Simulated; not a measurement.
# Si_Ga in GaN (F-43m), charge +1, part 2 of 2

Aim: the structure, spin and electronic states of Si_Ga in GaN (F-43m) with charge +1. The model is a cell of 54 host atoms with 1 Ga taken out and 1 Si put in.

Plane-wave PAW DFT, r2SCAN and HSE06; relaxation and single points of a defect supercell at fixed charge in a uniform background.

So far. Step 3 (Levels and charges at this geometry): Under r2SCAN at the first k-point of a 2×2×2 shifted mesh, the highest filled state is spread over 32 of 54 atoms, and the lowest empty one, 2.89 eV above it, is spread over 53 of 54 atoms.

## Step 4: Levels and charges at this geometry, HSE06

Level of this step: plane-wave PAW DFT, HSE06; single point of a supercell at fixed charge in a uniform background; PAW set soft_1.

Exact exchange opens the gap and lessens the self-interaction that spreads bound carriers; this run is a single point, since a relaxation would cost many times more. This run also reports how far each state near the gap is spread.

Input file qp1.hybm/input.yaml:

```yaml
crystal:
  checkpoint: "../qp1.relax.run"
  host: checkpoint
total_charge: 1
basis:
  ecutwfc: 420
  xc_grid: 2
hamiltonian:
  xc: hse06
  pseudopotentials: { kind: paw, paw: { folder: soft_1 } }
kpoints:
  mp_grid: { grid: [2, 2, 2], shift: [0.5, 0.5, 0.5] }
scf:
  occupations: { method: fixed }
  max_iter: 60
output:
  forces: true
  charged_corrections:
    epsilon: 6.0
    static_epsilon: 10.56
    defect_position: [0.333333, 0.666667, 0.666667]
  eigenvalues: true
  eigenstates: { localisation: true }
checkpoint:
  write: "../qp1.hybm.run"
  compress: false
  write_wavefunctions: false
  write_every: 100000
```

Command:

```sh
$ dft run input.yaml --threads 32 --pin off --max-ram 84787MiB --backend cuda --events-out ev --progress --plain --runs-dir out --max-vram 78GiB
```

Numbers of over 12 decimals in the logs are rounded to 6 here.

What it wrote:

```text
[...]
davidson cushion auto → on  (no smearing: the cushion is to keep the highest requested band from converging to the state above it; pin scf.eigensolver.cushion to override)
[...]
Crystal: 54 atoms, lattice volume = 614.353 Å³
Basis set: ecut = 420 eV, 12039 PW (Γ), exchange–correlation on 128×128×128 points (8 copies of the dense FFT grid, shifted against one another)
Bands: 292, of which v1, the nominal top of the filled ones, is band 238 counted from 1 (237 counted from 0)
Symmetry: 2 space group operations
[...]
k-points: 3 of 8 (time reversal used)
[...]
SCF iter   1: F=—  HF=-109419.005692 eV  |Δ(HF+E_count)|=         —  Δρ=1.20e-1  dr2=7.48e1  Hψ=2617
[...]
SCF iter   2: F=—  HF=-109402.744271 eV  |Δ(HF+E_count)|=    1.63e1  Δρ=6.32e-2  dr2=1.65e1  Hψ=2381
[...]
hybrid outer 2: dexx = +2.009e-5 eV, tail = 5.69e-7 eV, Δε = 2.77e-3 eV (about 7.58e-5 eV left of the loop's levels), ΔF = 3.91e-3 eV/Å (tail 8.35e-4)
hybrid SCF converged: 2 outer / 13 inner (+8 warm-up), last move |dexx| = 2.01e-5 eV, tail = 5.69e-7 eV
Stability not checked: this state was not tested for a lower state beside it, because the functional holds exact exchange (a hybrid, or Hartree-Fock), whose exchange loop this test does not read (fock_operator; see scf.lower_state_search)
Free energy (F): -109411.761750 eV
[...]
Internal energy: -109411.761750 eV  (E = F + TS)
E sigma→0 (E₀):  -109411.761750 eV
Fermi energy:    8.696814 eV
[...]
--- Forces (eV/Å), atoms counted from 1 ---
  atom   1  Ga    -0.00026278    -0.00005057     0.00014160
  atom   2  N     -0.00135603     0.00135258     0.00121219
  [... 2 atoms left out ...]
  atom   5  Ga    -0.00432513     0.00398095     0.01686734
  [... 1 atom left out ...]
  [... 48 more lines of this table ...]
  max |Σ_I F_I| component: 4.46e-5 eV/Å
[...]
E_corr1          = +0.407697  (monopole, q²α_M/2εL)
[...]
--- Band table (eV) ---
[...]
```

Elapsed: 11 s, on 1 × NVIDIA GB200 with 32 threads of Arm Neoverse V2, shared host; peak memory 3.3 GiB; 59 s of CPU time.

Under HSE06 at a 2×2×2 shifted mesh the largest force component on this structure is 0.02 eV/Å.

Under HSE06 at the first k-point of a 2×2×2 shifted mesh, the highest filled state is spread over 31 of 54 atoms, and the lowest empty one, 3.71 eV above it, is spread over 53 of 54 atoms.

## Step 5: A twin run

The same structure is run with another model, to see what that does to the forces and levels; the change is named below.

Input file qp1.semi.try0/input.yaml:

```yaml
crystal:
  lattice:
    - [0.0, 6.74729085, 6.74729085]
    - [6.74729085, 0.0, 6.74729085]
    - [6.74729085, 6.74729085, 0.0]
  atoms:
    - { symbol: Ga, position: [-0.000489, 0.000186, 0.000871] }
    - { symbol: "N", position: [0.083324, 0.082999, 0.083682] }
    - { symbol: Ga, position: [-0.000492, 0.000185, 0.333112] }
    - { symbol: "N", position: [0.083322, 0.082691, 0.416929] }
    - { symbol: Ga, position: [0.001819, 0.000655, 0.665607] }
    - { symbol: "N", position: [0.08333, 0.082693, 0.750741] }
    - { symbol: Ga, position: [-0.000492, 0.332428, 0.000869] }
    - { symbol: "N", position: [0.083323, 0.416244, 0.083374] }
    - { symbol: Ga, position: [8.6e-05, 0.333006, 0.33369] }
    - { symbol: "N", position: [0.08339, 0.41631, 0.416992] }
    - { symbol: Ga, position: [8.6e-05, 0.333007, 0.666892] }
    - { symbol: "N", position: [0.083322, 0.416242, 0.750738] }
    - { symbol: Ga, position: [0.001822, 0.66492, 0.001338] }
    - { symbol: "N", position: [0.08333, 0.750058, 0.083376] }
    - { symbol: Ga, position: [8.6e-05, 0.666209, 0.33369] }
    - { symbol: "N", position: [0.083321, 0.750054, 0.416928] }
    - { symbol: Ga, position: [0.001808, 0.664919, 0.665606] }
    - { symbol: "N", position: [0.103459, 0.742952, 0.743641] }
    - { symbol: Ga, position: [0.332429, -3.9e-05, 0.00065] }
    - { symbol: "N", position: [0.416565, 0.083134, 0.083821] }
    - { symbol: Ga, position: [0.331999, 0.000659, 0.335425] }
    - { symbol: "N", position: [0.417137, 0.082692, 0.416937] }
    - { symbol: Ga, position: [0.332002, 0.000645, 0.665609] }
    - { symbol: "N", position: [0.416567, 0.083132, 0.750172] }
    - { symbol: Ga, position: [0.332, 0.334742, 0.001338] }
    - { symbol: "N", position: [0.417138, 0.41625, 0.083376] }
    - { symbol: Ga, position: [0.333289, 0.333006, 0.33369] }
    - { symbol: "N", position: [0.417134, 0.416241, 0.416928] }
    - { symbol: Ga, position: [0.331999, 0.334729, 0.665606] }
    - { symbol: "N", position: [0.410032, 0.436379, 0.743641] }
    - { symbol: Ga, position: [0.332001, 0.664921, 0.001331] }
    - { symbol: "N", position: [0.416565, 0.749485, 0.083821] }
    - { symbol: Ga, position: [0.331998, 0.664918, 0.335417] }
    - { symbol: "N", position: [0.410043, 0.742963, 0.437043] }
    - { symbol: Si, position: [0.333379, 0.6663, 0.666966] }
    - { symbol: "N", position: [0.410008, 0.742928, 0.743614] }
    - { symbol: Ga, position: [0.667041, -3.9e-05, 0.000648] }
    - { symbol: "N", position: [0.750081, 0.083001, 0.083684] }
    - { symbol: Ga, position: [0.667267, 0.000187, 0.333114] }
    - { symbol: "N", position: [0.750079, 0.082999, 0.416927] }
    - { symbol: Ga, position: [0.667043, -3.6e-05, 0.666033] }
    - { symbol: "N", position: [0.750214, 0.083135, 0.750171] }
    - { symbol: Ga, position: [0.667266, 0.332431, 0.000871] }
    - { symbol: "N", position: [0.750079, 0.416245, 0.083682] }
    - { symbol: Ga, position: [0.667264, 0.332428, 0.333112] }
    - { symbol: "N", position: [0.749771, 0.416242, 0.416929] }
    - { symbol: Ga, position: [0.667735, 0.334739, 0.665607] }
    - { symbol: "N", position: [0.749773, 0.416251, 0.750741] }
    - { symbol: Ga, position: [0.667041, 0.66535, 0.00065] }
    - { symbol: "N", position: [0.750214, 0.749486, 0.083821] }
    - { symbol: Ga, position: [0.667739, 0.664919, 0.335425] }
    - { symbol: "N", position: [0.749772, 0.750058, 0.416937] }
    - { symbol: Ga, position: [0.667725, 0.664923, 0.665609] }
    - { symbol: "N", position: [0.750212, 0.749487, 0.750172] }
  host:
    repeats: [3, 3, 3]
    atoms:
      - { symbol: Ga, position: [0.0, 0.0, 0.0] }
      - { symbol: "N", position: [0.25, 0.25, 0.25] }
total_charge: 1
basis:
  ecutwfc: 500
  xc_grid: 2
hamiltonian:
  xc: pbesol
  pseudopotentials: { kind: paw, paw: { folder: soft_1 }, xc_functional: pbe }
kpoints:
  mp_grid: { grid: [2, 2, 2], shift: [0.5, 0.5, 0.5] }
scf:
  occupations: { method: fixed }
  max_iter: 60
output:
  forces: true
  charged_corrections:
    epsilon: 6.0
    static_epsilon: 10.56
    defect_position: [0.333333, 0.666667, 0.666667]
  eigenvalues: true
```

What it wrote:

```text
[...]
GPU FFT provider: cuFFT
GPU libraries: cuBLAS 13.8.1, cuFFT 12.4.0, cuSOLVER 12.3.2
[...]
Crystal: 54 atoms, lattice volume = 614.353 Å³
Basis set: ecut = 500 eV, 15593 PW (Γ), exchange–correlation on 144×144×144 points (8 copies of the dense FFT grid, shifted against one another)
Bands: 292, of which v1, the nominal top of the filled ones, is band 238 counted from 1 (237 counted from 0)
Symmetry: 2 space group operations
[...]
k-points: 3 of 8 (time reversal used)
[...]
GPU buffer pool allocated for 373248 grid points (all kernels)
[...]
SCF iter   1: F=—  HF=-108225.498643 eV  |Δ(HF+E_count)|=         —  Δρ=1.10e-1  dr2=6.19e1  Hψ=2590
[...]
SCF iter   3: F=—  HF=-108207.720496 eV  |Δ(HF+E_count)|=    2.01e0  Δρ=1.66e-2  dr2=1.36e0  Hψ=816
automatic band count: iteration 3 solves 276 bands in place of 292: the levels show a gap, and the empty bands left out lie too high to hold charge; the band table lists the bands solved (type scf.n_extra_bands for more)
SCF iter   4: F=—  HF=-108207.367797 eV  |Δ(HF+E_count)|=   3.53e-1  Δρ=3.15e-3  dr2=6.48e-2  Hψ=1516
[...]
SCF iter  11: F=-108207.378434 eV  HF=-108207.378434 eV  |Δ(HF+E_count)|=   1.85e-7  Δρ=2.04e-6  dr2=3.02e-8  Hψ=4291
SCF 1 converged in 11 iterations: F = -108207.378434 eV  dr2 = 3.02e-8
[...]
SCF converged after 11 iterations
Free energy (F): -108207.378434 eV
[...]
Internal energy: -108207.378434 eV  (E = F + TS)
E sigma→0 (E₀):  -108207.378434 eV
Fermi energy:    9.394490 eV
[...]
--- Forces (eV/Å), atoms counted from 1 ---
  atom   1  Ga    -0.00333846    -0.00054036    -0.00029579
  atom   2  N      0.00125688    -0.00035657    -0.00054609
  [... 2 atoms left out ...]
  atom   5  Ga    -0.00854893     0.00761811    -0.01126592
  [... 1 atom left out ...]
  [... 48 more lines of this table ...]
  max |Σ_I F_I| component: 1.16e-6 eV/Å
[...]
E_corr1          = +0.407697  (monopole, q²α_M/2εL)
[...]
--- Band table (eV) ---
[...]
```

Elapsed: 1.5 s, on 1 × NVIDIA GB200 with 32 threads; peak memory 1.3 GiB.

The change under test: hamiltonian.xc = "pbesol" (was "r2scan"). Keys that steer the run, such as step limits, occupations and the start, can differ too, as the input shows.

With another functional, other potentials or another cell content the total energies don't compare. The largest force component is 0.062 eV/Å.

## Step 6: What came out

```json
{
  "charge": "+1",
  "total moment": "none, the run has no spin polarisation",
  "energy gained in the first finished relaxation of this state as set up": "2.27 eV, from the randomly displaced start",
  "largest displacement from the ideal sites (r2SCAN)": "0.16 Å",
  "neighbours of Si35 (r2SCAN)": "N 1.79, N 1.79, N 1.79, N 1.79, Ga 3.18, Ga 3.18, Ga 3.18, Ga 3.18, Ga 3.18, Ga 3.18, Ga 3.18, Ga 3.18, Ga 3.18, Ga 3.18 Å",
  "move of Si35 off its site": "0.00 Å",
  "highest filled state at the first k-point (r2SCAN, 2×2×2 shifted mesh)": "spread over 32 of 54 atoms",
  "lowest empty state at the first k-point (r2SCAN, 2×2×2 shifted mesh)": "2.89 eV above it, spread over 53 of 54 atoms",
  "highest filled state at the first k-point (HSE06, 2×2×2 shifted mesh)": "spread over 31 of 54 atoms",
  "lowest empty state at the first k-point (HSE06, 2×2×2 shifted mesh)": "3.71 eV above it, spread over 53 of 54 atoms"
}
```

At charge +1 the cell relaxes by 2.27 eV from its start (a figure that depends in part on that start) in its first finished relaxation; after the last one (r2SCAN) atoms stand up to 0.16 Å from the ideal sites; at the first k-point (r2SCAN, 2×2×2 shifted mesh) the highest filled state is spread over 32 of 54 atoms and the lowest empty one lies 2.89 eV above it. The energy fell by 2.270 eV from the randomly displaced start; against the sites as typed, N36 ends farthest off, by 0.16 Å, once the mean shift is taken out. Keep in mind (r2SCAN results): r2SCAN makes the gap too small and tends to spread out bound carriers.

[Logs are printed without paths, hosts, clocks, repeated set-up lines and the standing remarks that a program may print on its own settings, such as how far it seeks lower states.]

[Hosts, paths, dates, database ids (printed as entryN), source tags and the programs' standing remarks are cut or masked in the printed files.]

[A defect's name tells the site on which it was built; relaxed atoms can leave that site.]

[For some hosts the program warned that the k-mesh of the response run may be too coarse for force constants and the static dielectric constant; such warnings are not shown here.]
